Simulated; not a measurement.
# Stack of 1T-CoCl2 under honeycomb BeS, shifted by two thirds of the diagonal in a perpendicular field

Wanted: the out-of-plane response of the stack of 1T-CoCl2 under honeycomb BeS, shifted by two thirds of the diagonal. A positive field points along +c.

Main program and level: unnamed code; plane-wave DFT, r2SCAN-D4, built-in PAW.

Report form: the programs' logs are mostly left out.

In doubt: on Fe and Co compounds r2SCAN can change the orbital order between nearby geometries, unless the shell is half filled (steps 2, 10), which would bear on fits and elastic values and forces and vibrations.

### Step 1. The structure

The cell holds 5 atoms: 2 Cl, 1 Co, 1 S and 1 Be. Cell: a = 3.500 Å, b = 3.500 Å, c = 40.769 Å, α = 90.0°, β = 90.0°, γ = 120.0°. Regions: layer 1: 1T-CoCl2, 3 atoms (2 Cl and 1 Co); layer 2: honeycomb BeS, 2 atoms (1 S and 1 Be). Vacuum lies along c.

### Step 2. Relaxing the slab

The starting cell is a guess, so the in-plane lattice and the atoms are relaxed first, with the slab cut off from its images along the normal.

Contents of input.yaml:

```yaml
crystal:
  lattice:
    - [3.5, 0.0, 0.0]
    - [-1.75, 3.0310889132, 0.0]
    - [0.0, 0.0, 40.7687567182]
  atoms:
    - { symbol: Cl, position: [0.6666666667, 0.3333333333, 0.4402881384] }
    - { symbol: Co, position: [0.0, 0.0, 0.4625939047], spin: 3.0 }
    - { symbol: Cl, position: [0.3333333333, 0.6666666667, 0.484899671] }
    - { symbol: S, position: [0.3333333333, 0.6666666667, 0.5597118616] }
    - { symbol: Be, position: [0.0, 0.0, 0.5597118616] }
  periodic: [true, true, false]
magnetization:
  spin_polarized: true
kpoints:
  mp_grid: { grid: [12, 12, 1] }
hamiltonian:
  xc: r2scan
  dispersion: d4
scf:
  occupations: { method: fermi_dirac, width: 0.05 }
  convergence: { dr2_threshold: 1.0e-09 }
relax:
  f_tol: 0.004
  max_steps: 90
  cell: {}
output:
  write_potential: true
  write_density: true
  volumetric_format: npy
```

Started as:

```sh
> dft run input.yaml --threads 4 --pin off --max-ram 12288MiB --backend cpu --events-out ev --progress --plain --runs-dir out
```

Run time: 3.2 min. Hardware: 4 threads of AMD EPYC 9R14 (Zen 4), shared host; peak memory 1.9 GiB.

The steps of the relaxation:

| step | energy less that of the first step (eV) | largest force component (eV/Å) | volume (Å³) |
| --- | --- | --- | --- |
| 1 | 0.0000 | 5.0061 | 432.51 |
| 2 | -1.2040 | 2.6828 | 435.04 |
| 3 | -1.7653 | 1.2768 | 435.40 |
| 4 | -2.0461 | 0.4723 | 433.29 |
| 5 | -2.1568 | 0.1563 | 430.22 |
| 6 | -2.1890 | 0.0453 | 427.46 |
| 7 | -2.1908 | 0.0371 | 426.90 |
| 8 | -2.1915 | 0.0130 | 426.43 |
| 9 | -2.1916 | 0.0009 | 426.43 |
| 10* | -2.1912 | 0.0009 | 426.43 |

Relaxation steps marked * repeat the geometry before them on a plane-wave basis chosen anew for their cell, so energy and pressure can jump there.

The run keeps the 6 symmetry operations that it works with, so distortions that break them were not tested.

| cell as run | before | after | change |
| --- | --- | --- | --- |
| a (Å) | 3.500 | 3.475 | -0.7 % |
| b (Å) | 3.500 | 3.475 | -0.7 % |

The atoms that moved most (Å, along periodic axes as changes of fractional coordinates times the final cell, across vacuum about the mean position):

| atom | dx | dy | dz | length |
| --- | --- | --- | --- | --- |
| Cl1 | 0.000 | 0.000 | -0.936 | 0.936 |
| S4 | 0.000 | 0.000 | 0.747 | 0.747 |
| Be5 | 0.000 | 0.000 | 0.740 | 0.740 |
| Co2 | 0.000 | 0.000 | -0.496 | 0.496 |
| Cl3 | 0.000 | 0.000 | -0.056 | 0.056 |

The relaxed structure:

```xyz
5
Lattice="3.4753 0.0000 0.0000 -1.7377 3.0097 0.0000 0.0000 0.0000 40.7688" Properties=species:S:1:pos:R:3
Cl    1.7377    1.0032   17.0143
Co    0.0000    0.0000   18.3634
Cl    0.0000    2.0065   19.7129
S     0.0000    2.0065   23.5662
Be    0.0000    0.0000   23.5588
```

Numbers from this step:

```yaml
total_moment: 3.000 μB
site_moments: 0.1448, 2.595, 0.1451, 0.001089, -4.08e-5 μB
```

Site moment by atom:

| atom | site moment (μB) |
| --- | --- |
| Cl1 | 0.14 |
| Co2 | 2.60 |
| Cl3 | 0.15 |
| S4 | 0.00 |
| Be5 | 0.00 |

The lattice constant a goes from 3.500 to 3.475 Å.

### Step 3. Single point, field 0

A sawtooth potential applies the field, turning back in the middle of the vacuum. With the dipole correction the typed value is the field outside the slab. The induced dipole is small, so the SCF threshold is tight.

The cell differs from the one that the last finished run ended in (c 40.769 → 24.552 Å).

Contents of input.yaml:

```yaml
crystal:
  lattice:
    - [3.4753386978, 0.0, 0.0]
    - [-1.7376693489, 3.0097315991, 0.0]
    - [0.0, 0.0, 24.5519335378]
  atoms:
    - { symbol: Cl, position: [0.6666666667, 0.3333333333, 0.3665699073], spin: 0.14 }
    - { symbol: Co, position: [0.0, 0.0, 0.4215188287], spin: 2.6 }
    - { symbol: Cl, position: [0.3333333333, 0.6666666667, 0.4764834623], spin: 0.15 }
    - { symbol: S, position: [0.3333333333, 0.6666666667, 0.6334300927] }
    - { symbol: Be, position: [0.0, 0.0, 0.6331265984] }
magnetization:
  spin_polarized: true
kpoints:
  mp_grid: { grid: [18, 18, 1] }
  band_path:
    path: [[0, 0, 0], [0.5, 0, 0], [0.33333333, 0.33333333, 0], [0, 0, 0]]
    npoints: 16
hamiltonian:
  xc: r2scan
  dispersion: d4
scf:
  occupations: { method: fermi_dirac, width: 0.02585 }
  convergence: { dr2_threshold: 1.0e-10 }
efield:
  axis: 3
  dipole_correction: true
  ramp_position: 0.97
  ramp_width: 0.06
  amplitude: 0
output:
  dos: { projected: true, e_range: [-6, 5] }
  bader: true
  write_potential: true
  write_density: true
  volumetric_format: npy
  elf: true
```

It took 71 s on 4 threads; peak memory 2.7 GiB; 4.5 min of CPU time.

This step gave:

```yaml
site_moments: 0.1448, 2.595, 0.1451, 0.001090, -4.09e-5 μB
gap_on_the_k_mesh: 1.365 eV
dipole_along_the_normal: -7.17e-4 e·Å
gap_along_the_path: 1.365 eV
ionisation_energy_upper_face: 6.680 eV
electron_affinity_upper_face: 5.315 eV
gap_the_smaller_of_path_and_mesh: 1.365 eV
```

Running mean over a fixed 2.6 Å (it still follows the layers) of the planar mean; the ramp of the sawtooth is left out. Electron's electrostatic potential energy less the Fermi level against z:

z (Å), electron's electrostatic potential energy less the Fermi level (eV) and a bar from the least value:
```
      3.5       6.00 ##############################
      4.0       6.00 ##############################
      4.5       6.00 ##############################
      5.0       6.00 ##############################
      5.5       6.00 ##############################
      6.0       5.98 ##############################
      6.5       5.92 ##############################
      7.0       5.54 #############################
      7.5       4.00 #########################
      8.0       1.61 ####################
      8.5      -0.56 ##############
      9.0      -3.18 ########
      9.5      -5.73 ##
     10.0      -6.63 
     10.5      -6.68 
     11.0      -6.29 #
     11.5      -4.32 ######
     12.0      -1.52 ############
     12.5       0.68 #################
     13.0       2.88 #######################
     13.5       4.33 ##########################
     14.0       2.87 #######################
     14.5      -0.29 ###############
     15.0      -2.47 ##########
     15.5      -2.97 #########
     16.0      -2.64 ##########
     16.5      -0.85 ##############
     17.0       2.42 ######################
     17.5       4.96 ############################
     18.0       5.78 #############################
     18.5       5.96 ##############################
     19.0       6.00 ##############################
     19.5       6.01 ##############################
     20.0       6.01 ##############################
     20.5       6.01 ##############################
     21.0       6.01 ##############################
     21.5       6.01 ##############################
```

The density of states has structure finer than the step of the table below, so its rows give means over 0.25 eV, whole bins alone (the curve runs from -6 to 2.68 eV). Peaks (eV: height): total -5.750: 22.9, -5.700: 10.8, -5.310: 15.7, -3.820: 9.89, -2.610: 10.5, -2.390: 10.1, 0.860: 11.8; up -5.750: 21.9, -5.700: 10.0, -5.420: 6.00, -5.310: 8.74, -2.610: 9.36, -2.390: 8.71, -1.560: 7.15; down -5.310: 7.00, -3.820: 6.14, -3.660: 5.94, -1.340: 5.86, -0.870: 5.77, 0.780: 7.50, 0.860: 11.8.

The density of states by energy, zero at the Fermi level of the run, which the smearing sets inside the gap; means over each step; values in states/eV a cell:

| energy (eV) | total | up | down |
| --- | --- | --- | --- |
| -5.75 | 6.48 | 5.54 | 0.940 |
| -5.50 | 3.58 | 1.89 | 1.68 |
| -5.25 | 6.78 | 3.90 | 2.88 |
| -5.00 | 4.75 | 3.26 | 1.49 |
| -4.75 | 3.28 | 1.83 | 1.45 |
| -4.50 | 2.22 | 1.16 | 1.06 |
| -4.25 | 3.88 | 1.98 | 1.90 |
| -4.00 | 5.85 | 2.71 | 3.14 |
| -3.75 | 8.16 | 3.38 | 4.78 |
| -3.50 | 5.23 | 2.56 | 2.68 |
| -3.25 | 3.71 | 1.55 | 2.16 |
| -3.00 | 3.72 | 1.58 | 2.14 |
| -2.75 | 6.54 | 4.50 | 2.04 |
| -2.50 | 6.16 | 5.02 | 1.14 |
| -2.25 | 2.36 | 1.37 | 0.987 |
| -2.00 | 1.59 | 0.975 | 0.616 |
| -1.75 | 4.13 | 3.35 | 0.772 |
| -1.50 | 5.13 | 3.74 | 1.39 |
| -1.25 | 6.27 | 2.67 | 3.60 |
| -1.00 | 4.84 | 1.03 | 3.81 |
| -0.75 | 2.54 | 0.573 | 1.96 |
| -0.50 | 0 | 0 | 0 |
| -0.25 | 0 | 0 | 0 |
| 0.00 | 0 | 0 | 0 |
| 0.25 | 0 | 0 | 0 |
| 0.50 | 0 | 0 | 0 |
| 0.75 | 3.93 | 0 | 3.93 |
| 1.00 | 0.353 | 0 | 0.353 |
| 1.25 | 0 | 0 | 0 |
| 1.50 | 0 | 0 | 0 |
| 1.75 | 2.89 | 0 | 2.89 |
| 2.00 | 3.88 | 0 | 3.88 |
| 2.25 | 0.815 | 0 | 0.815 |
| 2.50 | 0 | 0 | 0 |

Projected DOS per atom over height of the atomic layer and energy from the Fermi level. Layers: Cl Co Cl BeS from below.

Ten even steps from '0' (0.00 states/eV) to '9' (2.74 states/eV), each cell a mean:
```
0000
0700
0700
0000
0700
0100
0000
0000
0201
1913
3832
1212
1212
2922
3232
5351
8581
4341
1112
3432
5650
5450
```
Columns: height of the atomic layer (Å) from 9 to 15.5 (not evenly spaced); rows upwards: energy from the Fermi level (eV) from -5.96 to 2.68.

Projected DOS per atom, spin up over height of the atomic layer and energy from the Fermi level. Layers: Cl Co Cl BeS from below.

Values in states/eV, 22 rows by 4 columns, each cell a mean:
```
0.00 0.00 0.00 0.00
0.00 0.00 0.00 0.00
0.00 0.00 0.00 0.00
0.00 0.00 0.00 0.00
0.00 0.00 0.00 0.00
0.00 0.00 0.00 0.00
0.00 0.00 0.00 0.00
0.00 0.00 0.00 0.00
0.00 0.00 0.01 0.14
0.14 0.14 0.16 0.41
0.90 1.01 0.91 0.33
0.54 0.68 0.49 0.36
0.23 0.65 0.21 0.37
0.42 2.69 0.44 0.42
0.31 0.56 0.28 0.28
0.49 0.73 0.49 0.24
0.87 1.00 0.88 0.18
0.38 0.88 0.38 0.19
0.20 0.33 0.20 0.30
0.61 1.22 0.60 0.34
0.55 1.57 0.56 0.05
1.07 1.00 1.09 0.00
```
Columns: height of the atomic layer (Å) from 9 to 15.5 (not evenly spaced); rows upwards: energy from the Fermi level (eV) from -5.96 to 2.68.

Projected DOS per atom, spin down over height of the atomic layer and energy from the Fermi level. Layers: Cl Co Cl BeS from below.

Ten even steps from '0' (0.00 states/eV) to '9' (2.48 states/eV), each cell a mean:
```
0000
0700
0800
0000
0800
0100
0000
0000
0200
0901
0501
0001
0001
1011
2021
3130
6260
2020
1011
1011
4040
1010
```
Columns: height of the atomic layer (Å) from 9 to 15.5 (not evenly spaced); rows upwards: energy from the Fermi level (eV) from -5.96 to 2.68.

Deep bands are left out, so band numbers here count from the lowest band kept and differ from the log's. The electronic bands at the labelled points (eV, zero at the Fermi level of the run, which the smearing sets inside the gap; # counts the bands kept):

| point | up #11 | up #12 | up #13 | up #14 | down #9 | down #10 | down #11 | down #12 |
| --- | --- | --- | --- | --- | --- | --- | --- | --- |
| Γ | -1.27 | -1.27 | -1.12 | -1.12 | -1.55 | -1.27 | -1.27 | 0.74 |
| halfway | -2.12 | -2.08 | -1.77 | -1.29 | -1.96 | -1.37 | -1.01 | 0.87 |
| M | -2.68 | -1.55 | -1.20 | -0.93 | -1.38 | -0.97 | -0.79 | 0.78 |
| halfway | -2.50 | -1.57 | -1.54 | -0.82 | -1.10 | -0.85 | -0.83 | 0.74 |
| K | -2.52 | -1.70 | -1.68 | -0.67 | -0.89 | -0.89 | -0.68 | 0.70 |
| halfway | -2.37 | -1.87 | -1.66 | -1.55 | -1.77 | -1.17 | -1.03 | 0.86 |
| Γ | -1.27 | -1.27 | -1.12 | -1.12 | -1.55 | -1.27 | -1.27 | 0.74 |

Spin density in the ca plane at fractional y = 0.667, with atoms of Cl and S within 0.2 Å of it.

Ten even steps from '0' (-0.66 × 1e-2 e/Å³) to '9' (8.00 × 1e-2 e/Å³), each cell a mean:
```
00000011110045100000000000000000000000000000
00000011110166100000000000000000000000000000
00000011110023100111000000000000000000000000
00000001110001002321100000000000000000000000
00000000100000156652100000000000000000000000
00000000000000395243100000000000000000000000
00000000000000276552100000000000000000000000
00000001110000024542100000000000000000000000
00000001110012101111000000000000000000000000
```
Columns run along c (16.0 Å, from fractional 0.23 to 0.88 of the cell), rows up along a (3.5 Å). Atoms in or near the plane, at fractional coordinates: Cl at (0.48, 0.33), S at (0.63, 0.33).

Valence density in the ca plane at fractional y = 0.667, with atoms of Cl and S within 0.2 Å of it. It is the smooth field of the valence electrons, not physical close to the nuclei.

Ten even steps from '0' (0.0 e/Å³) to '9' (1.7 e/Å³), each cell a mean:
```
00012221111000000000001100000000000000000000
00023321110000000000000000000000000000000000
00012211111110000000011110000000000000000000
00000000013443100000134421000000000000000000
00000000127998300001366652000000000000000000
00000000139429510001461353000000000000000000
00000000138869410001463552000000000000000000
00000000024885200000256531000000000000000000
00011111111221000000123210000000000000000000
```
Columns run along c (16.0 Å, from fractional 0.31 to 0.96 of the cell), rows up along a (3.5 Å). Atoms in or near the plane, at fractional coordinates: Cl at (0.48, 0.33), S at (0.63, 0.33).

ELF in the ca plane at fractional y = 0.667, with atoms of Cl and S within 0.2 Å of it. It is the smooth field of the valence electrons, not physical close to the nuclei.

Ten even steps from '0' (0.00) to '9' (0.89), each cell a mean:
```
25788841011222100001345542100000000000000000
25789841111100000000122221000000000000000000
14678741012565310013578765310000000000000000
01244321148999850037899998641000000000000000
00000000379889971048986799863100000000000000
00000000488449982059960289874200000000000000
00000000489669981048972499864200000000000000
00122210269999961038999999752100000000000000
12466531025888630025789987521000000000000000
```
Columns run along c (16.0 Å, from fractional 0.31 to 0.96 of the cell), rows up along a (3.5 Å). Atoms in or near the plane, at fractional coordinates: Cl at (0.48, 0.33), S at (0.63, 0.33).

The gap is 1.36 eV, with the valence edge 6.68 eV and the conduction edge 5.31 eV under the upper vacuum level.

### Step 4. Atoms held, field 0.1 V/Å

input.yaml: that of step 3 with these lines changed.

```diff
@@ -27,8 +27,6 @@
   dipole_correction: true
-  ramp_position: 0.97
-  ramp_width: 0.06
-  amplitude: 0
+  ramp_position: 0.9491
+  ramp_width: 0.103
+  amplitude: 0.1
 output:
-  dos: { projected: true, e_range: [-6, 5] }
-  bader: true
   write_potential: true
@@ -36,2 +34 @@
   volumetric_format: npy
-  elf: true
```

Run time: 68 s. Hardware: 4 threads; peak memory 2.6 GiB.

The dipole is 0.0369 e·Å, and the gap 1.176 eV.

### Step 5. Single point, field -0.1 V/Å

input.yaml: that of step 4 with these lines changed.

```diff
@@ -29,3 +29,3 @@
   ramp_width: 0.103
-  amplitude: 0.1
+  amplitude: -0.1
 output:
```

Run time: 70 s. Hardware: 4 threads; peak memory 2.6 GiB.

The dipole is -0.0383 e·Å, and the gap 1.484 eV.

### Step 6. Single point, field 0.2 V/Å

input.yaml: that of step 5 with these lines changed.

```diff
@@ -29,3 +29,3 @@
   ramp_width: 0.103
-  amplitude: -0.1
+  amplitude: 0.2
 output:
```

The job ended after 69 s (4 threads; peak memory 2.6 GiB; 4.5 min of CPU time).

The dipole is 0.0747 e·Å, and the gap 0.989 eV.

### Step 7. Single point, field -0.2 V/Å

input.yaml: that of step 6 with these lines changed.

```diff
@@ -29,3 +29,3 @@
   ramp_width: 0.103
-  amplitude: 0.2
+  amplitude: -0.2
 output:
```

The job ended after 76 s (4 threads; peak memory 2.6 GiB).

The dipole is -0.0758 e·Å, and the gap 1.484 eV.

### Step 8. Single point, field 0.35 V/Å

input.yaml: that of step 7 with these lines changed.

```diff
@@ -27,6 +27,8 @@
   dipole_correction: true
-  ramp_position: 0.9491
-  ramp_width: 0.103
-  amplitude: -0.2
+  ramp_position: 0.9252
+  ramp_width: 0.1508
+  amplitude: 0.35
 output:
+  dos: { projected: true, e_range: [-6, 5] }
+  bader: true
   write_potential: true
@@ -34 +36,2 @@
   volumetric_format: npy
+  elf: true
```

Run time: 70 s. Hardware: 4 threads; peak memory 2.7 GiB.

The dipole is 0.132 e·Å, and the gap 0.712 eV.

### Step 9. Response, atoms held

This step: plane-wave DFT, r2SCAN-D4, built-in PAW; response to a field along the normal, atoms held.

The dipoles give the slope, and the difference of two potentials shows where the field is screened.

This step gave:

| Quantity | Value |
| --- | --- |
| equivalent conductor thickness p/(ε₀AE) | 6.507 Å |
| distance between the outer atoms | 6.552 Å |

Dipole of the cell against applied field:

| applied field (V/Å) | dipole of the cell (e·Å) |
| --- | --- |
| -0.200 | -0.0758 |
| -0.100 | -0.0383 |
| 0.000 | -7.2e-4 |
| 0.100 | 0.0369 |
| 0.200 | 0.0747 |
| 0.350 | 0.132 |

The total moment stays at 3 μB for applied field from -0.2 to 0.35 V/Å.

Local field over the applied field, running mean. From the potentials at -0.1 and 0.1 V/Å; running mean over 2.5 Å. The local field over applied field by z:

| z (Å) | local field over applied field |
| --- | --- |
| 5 | 0.999 |
| 6 | 0.987 |
| 7 | 0.876 |
| 8 | 0.573 |
| 9 | 0.278 |
| 10 | 0.166 |
| 11 | 0.179 |
| 12 | 0.331 |
| 13 | 0.573 |
| 14 | 0.541 |
| 15 | 0.276 |
| 16 | 0.260 |
| 17 | 0.580 |
| 18 | 0.888 |
| 19 | 0.986 |
| 20 | 0.999 |

Electrons, planar mean, per unit field. The induced electron density by z:

| z (Å) | induced electron density (e/Å³ per V/Å) |
| --- | --- |
| 4.5 | 7.7e-7 |
| 5.0 | 3.2e-6 |
| 5.5 | 1.3e-5 |
| 6.0 | 4.9e-5 |
| 6.5 | 1.9e-4 |
| 7.0 | 6.3e-4 |
| 7.5 | 0.00179 |
| 8.0 | 0.00347 |
| 8.5 | 0.00267 |
| 9.0 | 0.00100 |
| 9.5 | -3.8e-4 |
| 10.0 | -0.00102 |
| 10.5 | 5.8e-4 |
| 11.0 | 9.4e-4 |
| 11.5 | -4.2e-4 |
| 12.0 | -0.00178 |
| 12.5 | -0.00351 |
| 13.0 | -0.00197 |
| 13.5 | 2.7e-4 |
| 14.0 | 0.00238 |
| 14.5 | 0.00374 |
| 15.0 | 0.00169 |
| 15.5 | -8.6e-5 |
| 16.0 | -1.0e-3 |
| 16.5 | -0.00377 |
| 17.0 | -0.00310 |
| 17.5 | -0.00153 |
| 18.0 | -5.8e-4 |
| 18.5 | -1.9e-4 |
| 19.0 | -5.7e-5 |
| 19.5 | -1.6e-5 |
| 20.0 | -4.4e-6 |

By hand: between -0.1 and 0.1 V/Å the dipole changes by 0.07523 e·Å, a slope of 0.3761 e·Å²/V. A perfect conductor of thickness t has p = ε₀AEt, so t = 180.95 × 0.3761 / 10.460 = 6.51 Å (e/ε₀ = 180.95 V·Å, A in Å²).

The induced dipole is that of a conductor 6.51 Å thick.

### Step 10. Field on, atoms free, field 0.1 V/Å

This step: plane-wave DFT, r2SCAN-D4, built-in PAW.

Now the atoms may follow the field. A weak field makes forces of meV/Å to tens of meV/Å, so the force tolerance is set well below the usual one.

input.yaml, the sections that differ from step 8:

```yaml
kpoints:
  mp_grid: { grid: [12, 12, 1] }
efield:
  axis: 3
  dipole_correction: true
  ramp_position: 0.9491
  ramp_width: 0.103
  amplitude: 0.1
relax:
  f_tol: 0.001
  max_steps: 60
output:
  write_potential: true
  write_density: true
  volumetric_format: npy
# crystal, magnetization, hamiltonian, scf: as in step 8
```

Elapsed: 62 s, on 4 threads; peak memory 1.3 GiB.

The steps of the relaxation:

| step | energy less that of the first step (eV) | largest force component (eV/Å) |
| --- | --- | --- |
| 1 | 0.0000 | 0.0386 |
| 2 | -0.0002 | 0.0206 |
| 3 | -0.0002 | 0.0032 |
| 4 | -0.0002 | 0.0112 |
| 5 | -0.0002 | 0.0011 |
| 6 | -0.0002 | 0.0010 |

Relaxation step 4 was tried and not accepted.

Forces are held to the 6 operations that the run works with; a distortion that breaks them can't arise in this run.

The atoms that moved most (Å):

| atom | dx | dy | dz | length |
| --- | --- | --- | --- | --- |
| Be5 | 0.000 | 0.000 | 0.012 | 0.012 |
| Cl1 | 0.000 | 0.000 | -0.006 | 0.006 |
| Cl3 | 0.000 | 0.000 | -0.005 | 0.005 |

The relaxed structure:

```xyz
5
Lattice="3.4753 0.0000 0.0000 -1.7377 3.0097 0.0000 0.0000 0.0000 24.5519" Properties=species:S:1:pos:R:3
Cl    1.7377    1.0032    8.9942
Co    0.0000    0.0000   10.3480
Cl    0.0000    2.0065   11.6932
S     0.0000    2.0065   15.5518
Be    0.0000    0.0000   15.5569
```

This step gave:

```
site moments            : 0.1438, 2.595, 0.1462, 0.001143, -3.87e-5 μB
gap on the k-mesh       : 1.212 eV
dipole along the normal : 0.04135 e·Å
```

The relaxation took 6 steps and lowered the energy by 2.3e-4 eV; the largest force on the free atoms ends at 1.0e-3 eV/Å.

The dipole is 0.0413 e·Å, and the gap on the mesh 1.212 eV.

(Part 1 of 2 ends here.)

[Logs are printed without paths, hosts, clocks, repeated set-up lines and the standing remarks that a program may print on its own settings, such as how far it seeks lower states.]

[Hosts, paths, dates, database ids (printed as entryN), source tags and the programs' standing remarks are cut or masked in the printed files.]

[Maps of the electrostatic potential energy from the program leave out the sawtooth potential of an applied field or a dipole correction, so their vacuum need not be flat; planar profiles and work functions include it.]
